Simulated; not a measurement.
# Band gap of BAs (honeycomb monolayer) from density functionals to GW, part 2 of 2

Wanted: a ladder of band gaps for BAs (honeycomb monolayer), from density functionals to G0W0.

Density functionals, hybrids and G0W0, plane waves, PAW. Known limits of the many-body steps: finite bands, screening cutoff and k mesh; no spin-orbit coupling in G0W0; screening cutoff under 40 eV in some runs; crude mesh.

So far. Step 5 (PBE0 on the 6×6×1 mesh): Over mesh and listed points the gap is 1.758 eV, direct, at k = (0.333, 0.333, 0.000). PBE0 against HSE06: 1.758 − 1.172 = +0.586 eV, with the same mesh, files and cutoff, and both edges at the same k points. Step 6 (G0W0@PBE, 9×9×1 mesh, 602 empty bands, screening to 110 …): Over 8 of 12 irreducible mesh points the G0W0 gap is 1.327 eV, direct, at k = (0.333, 0.333, 0.000). The PBE gap of this run on the mesh is 0.755 eV.

In doubt: masses and optical values from hybrid runs of this build are listed as unsure (step 7), which bears on the screening that GW takes from such a start.

## 7. G0W0@HSE06, 9×9×1 mesh, 280 empty bands, screening to 66 eV

This step: G0W0 on HSE06, plane waves, PAW.

The input, input.yaml:

```yaml
crystal:
  lattice:
    - [3.3844929256, 0.0, 0.0]
    - [-1.6922464628, 2.9310568525, 0.0]
    - [0.0, 0.0, 23.2]
  atoms:
    - { symbol: B, position: [0.3333333333, 0.6666666667, 0.4998895178] }
    - { symbol: As, position: [0.6666666667, 0.3333333333, 0.5001104822] }
  periodic: [true, true, false]
kpoints:
  mp_grid: { grid: [9, 9, 1] }
hamiltonian:
  xc: hse06
scf:
  occupations: { method: fixed }
gw:
  n_empty_bands: 280
  ecut_chi: 66.0
  qp_bands: [v2, c2]
  qp_kpoints: band_edges
  screening: { model: contour_deformation }
```

The run is started by

```console
$ dft run input.yaml --threads 3 --pin off --max-ram 92160MiB --backend cuda --events-out ev --progress --plain --runs-dir out --devices 1 --max-vram 13GiB  # rebuilt from the run's record
```

Numbers of over 12 decimals in the logs are rounded to 6 here.

What it wrote:

```text
GPUs: using 1 of 1 available (devices: 1).
[...]
GPU FFT provider: cuFFT
GPU libraries: cuBLAS 13.8.2, cuFFT 12.4.0, cuSOLVER 12.3.4
Crystal: 2 atoms, lattice volume = 230.147 Å³
Basis set: ecut = 420 eV, 4517 PW (Γ)
Bands: 13, of which v1, the nominal top of the filled ones, is band 9 counted from 1 (8 counted from 0)
Symmetry: 6 space group operations
[...]
k-points: 12 of 81 (time reversal used)
[...]
1    10     -0.9184    -1.5870    -2.1337    -3.7421  0.7808    -0.8970    -0.8970  root
     1    11     -0.4823    -8.7926    -4.1187   -13.4060  0.6924     0.0384     0.0124  root
[...]
11     8    -11.9349   -17.1109     3.1285   -14.0433  0.6303   -11.8743   -11.8739  root
    11     9     -5.2135   -13.5027     0.4011   -12.8751  0.7096    -5.4437    -5.4400  root
    11    10     -4.0509    -7.5812    -2.7754   -10.6536  0.7025    -3.7473    -3.7540  root
    11    11      1.7760    -3.1509    -3.4542    -6.6757  0.7393     1.8472     1.8467  root
[key lines of the parts left out:]
Free energy (F): -5012.603765 eV
Fermi energy:    -5.213525 eV
```

The job ended after 78 s (1 × NVIDIA H100 80GB HBM3 (shared by 6 runs) with 3 threads of AMD EPYC 7R13 (Zen 3), shared host; peak memory 2.1 GiB; 1.8 min of CPU time).

Numbers from this step:

* bands summed: 289
* plane waves in the screening matrix: 271
* G0W0 gap over the corrected points: 1.686 eV
* k of the valence top: 0.3333, 0.3333, 0
* k of the conduction bottom: 0.3333, 0.3333, 0
* starting gap on the mesh: 1.163 eV
* Z at the valence top: 0.7096
* Z at the conduction bottom: 0.7025
* least direct G0W0 gap over the corrected points: 1.686 eV

Over 8 of 12 irreducible mesh points the G0W0 gap is 1.686 eV, direct, at k = (0.333, 0.333, 0.000). The HSE06 gap of this run on the mesh is 1.163 eV. The two states that bound the G0W0 gap lie that far apart at the start, so the correction of the gap is 1.686 − 1.163 = +0.523 eV. G0W0@HSE06 against G0W0@PBE with 289 bands (a further run, in the table below): 1.686 − 1.307 = +0.379 eV, with the same mesh, files and cutoffs, and both edges at the same k points.

## 8. The ladder

Each gap is the least one over the points named; times are wall times on shared hosts, not benchmarks. A G0W0 time includes the run's own self-consistent start. Runs with listed points see these and the mesh alone, so an edge that moves elsewhere is missed. Rows marked * are further runs, not shown as steps, whose inputs differ from the G0W0 step on the same start in the columns given; solver thresholds can differ too.

```csv
level,mesh,"files, cutoff","bands summed, screening",points,gap (eV),valence top,conduction bottom,least direct gap (eV),time
PBE,6×6×1,"soft_2 PAW, 420 eV",-,mesh and path,0.741,"(0.333, 0.333, 0.000)","(0.333, 0.333, 0.000)",0.741,7.4 s
PBE+SOC,9×9×1,"soft_2 PAW, 420 eV",-,mesh and path,0.754,"(0.333, 0.333, 0.000)","(0.333, 0.333, 0.000)",0.754,9.2 s
HSE06,6×6×1,"soft_2 PAW, 420 eV",-,mesh and listed points,1.172,"(0.333, 0.333, 0.000)","(0.333, 0.333, 0.000)",1.172,18 s
PBE0,6×6×1,"soft_2 PAW, 420 eV",-,mesh and listed points,1.758,"(0.333, 0.333, 0.000)","(0.333, 0.333, 0.000)",1.758,11 s
G0W0@PBE*,9×9×1,"soft_2 PAW, 420 eV","108, 33 eV",8 of 12 irreducible mesh points,1.289,"(0.333, 0.333, 0.000)","(0.333, 0.333, 0.000)",1.289,20 s
G0W0@PBE*,9×9×1,"soft_2 PAW, 420 eV","289, 66 eV",8 of 12 irreducible mesh points,1.307,"(0.333, 0.333, 0.000)","(0.333, 0.333, 0.000)",1.307,49 s
G0W0@PBE,9×9×1,"soft_2 PAW, 420 eV","611, 110 eV",8 of 12 irreducible mesh points,1.327,"(0.333, 0.333, 0.000)","(0.333, 0.333, 0.000)",1.327,55 s
G0W0@PBE*,9×9×1,"soft_2 PAW, 420 eV","1116, 165 eV",8 of 12 irreducible mesh points,1.332,"(0.333, 0.333, 0.000)","(0.333, 0.333, 0.000)",1.332,2.6 min
G0W0@PBE*,12×12×1,"soft_2 PAW, 420 eV","289, 66 eV",10 of 19 irreducible mesh points,1.381,"(0.333, 0.333, 0.000)","(0.333, 0.333, 0.000)",1.381,62 s
G0W0@PBE*,3×3×1,"soft_2 PAW, 420 eV","289, 66 eV",all 3 irreducible mesh points,0.729,"(0.333, 0.333, 0.000)","(0.333, 0.333, 0.000)",0.729,10 s
G0W0@HSE06,9×9×1,"soft_2 PAW, 420 eV","289, 66 eV",8 of 12 irreducible mesh points,1.686,"(0.333, 0.333, 0.000)","(0.333, 0.333, 0.000)",1.686,78 s
```

## 9. Summary of results

| Quantity | Value |
| --- | --- |
| PBE, over mesh and path | 0.741 eV |
| PBE+SOC, over mesh and path | 0.754 eV |
| HSE06, over mesh and listed points | 1.172 eV |
| PBE0, over mesh and listed points | 1.758 eV |
| G0W0@PBE (611 bands, 9×9×1), over 8 of 12 irreducible mesh points | 1.327 eV |
| G0W0@HSE06, over 8 of 12 irreducible mesh points | 1.686 eV |
| known limits | finite bands, screening cutoff and k mesh; no spin-orbit coupling in G0W0; screening cutoff under 40 eV in some runs; crude mesh |

The rows run from 0.729 eV (G0W0@PBE (289 bands, 3×3×1)) to 1.758 eV (PBE0). They differ in mesh, bands and screening cutoff of G0W0 and the points over which the gap was sought as well as in level, so only pairs that share these are like for like. HSE06 against PBE: 1.172 − 0.741 = +0.431 eV, with the same mesh, files and cutoff, and both edges at the same k points. PBE0 against HSE06: 1.758 − 1.172 = +0.586 eV, with the same mesh, files and cutoff, and both edges at the same k points. G0W0@HSE06 against G0W0@PBE with 289 bands: 1.686 − 1.307 = +0.379 eV, with the same mesh, files and cutoffs, and both edges at the same k points. G0W0@PBE (611 bands, 9×9×1) moves the gap of its own start on the mesh by 1.327 − 0.755 = +0.572 eV, between the same two levels. Both edges that PBE shows over mesh and path lie at k points where levels were corrected. Levels at other points were not corrected, so a lower G0W0 gap elsewhere in the zone is not ruled out. G0W0@HSE06 moves the gap of its own start on the mesh by 1.686 − 1.163 = +0.523 eV, between the same two levels. Both edges that HSE06 shows over mesh and listed points lie at k points where levels were corrected. Levels at other points were not corrected, so a lower G0W0 gap elsewhere in the zone is not ruled out. What spin-orbit coupling does to the G0W0 levels was not computed, so no sum with the G0W0 gap is formed. For G0W0@PBE: from 108 bands and 33 eV to 1116 bands and 165 eV the gap moves by 1.332 − 1.289 = +0.043 eV (rung by rung 1.289, 1.307, 1.327, 1.332 eV); bands and screening cutoff rise together, so their parts are not told apart. A line in one over the bands through the two highest rungs gives 1.332 + (1.332 − 1.327) × 611 / (1116 − 611) = 1.338 eV, and through the pair below 1.327 + (1.327 − 1.307) × 289 / (611 − 289) = 1.345 eV. The two agree within 0.03 eV and the same two states bound the gap in each rung, so 1.338 eV is taken as an estimate of the limit on this mesh. The other G0W0 rows are shown at one basis each (289 bands), so their distance from the limit is not known here. With the 12×12×1 mesh in place of the 9×9×1 mesh and all else as in the G0W0@PBE row with 289 bands, the gap differs by 1.381 − 1.307 = +0.074 eV, and that of the start by 0.759 − 0.755 = +0.004 eV. With the 3×3×1 mesh in place of the 9×9×1 mesh and all else as in the G0W0@PBE row with 289 bands, the gap differs by 0.729 − 1.307 = −0.578 eV, and that of the start by 0.624 − 0.755 = −0.131 eV. For G0W0@PBE (611 bands, 9×9×1): the program marks 6 of the 32 corrected levels as in doubt (Z under floor), neither edge state among them. The G0W0 runs are scalar-relativistic. G0W0 is shown with one set of atomic data (soft_2 PAW), so the error from the files is not known here. A screening cutoff under 40 eV is crude: G0W0@PBE with 108 bands at 33 eV. The 3×3×1 mesh is crude for this cell: the images of its supercell lie only 10 Å apart.

[Paths, hosts, dates, memory and timing lines, banners, echoed tables and standing remarks are left out of the program output.]

[Logs are printed without paths, hosts, clocks, repeated set-up lines and the standing remarks that a program may print on its own settings, such as how far it seeks lower states.]

[Runs of the session that timed out or met a known fault of the program may be left out.]

[Cells called generated may have been cut or substituted from an entry of the Crystallography Open Database or the Materials Project.]

[Hosts, paths, dates, database ids (printed as entryN), source tags and the programs' standing remarks are cut or masked in the printed files.]
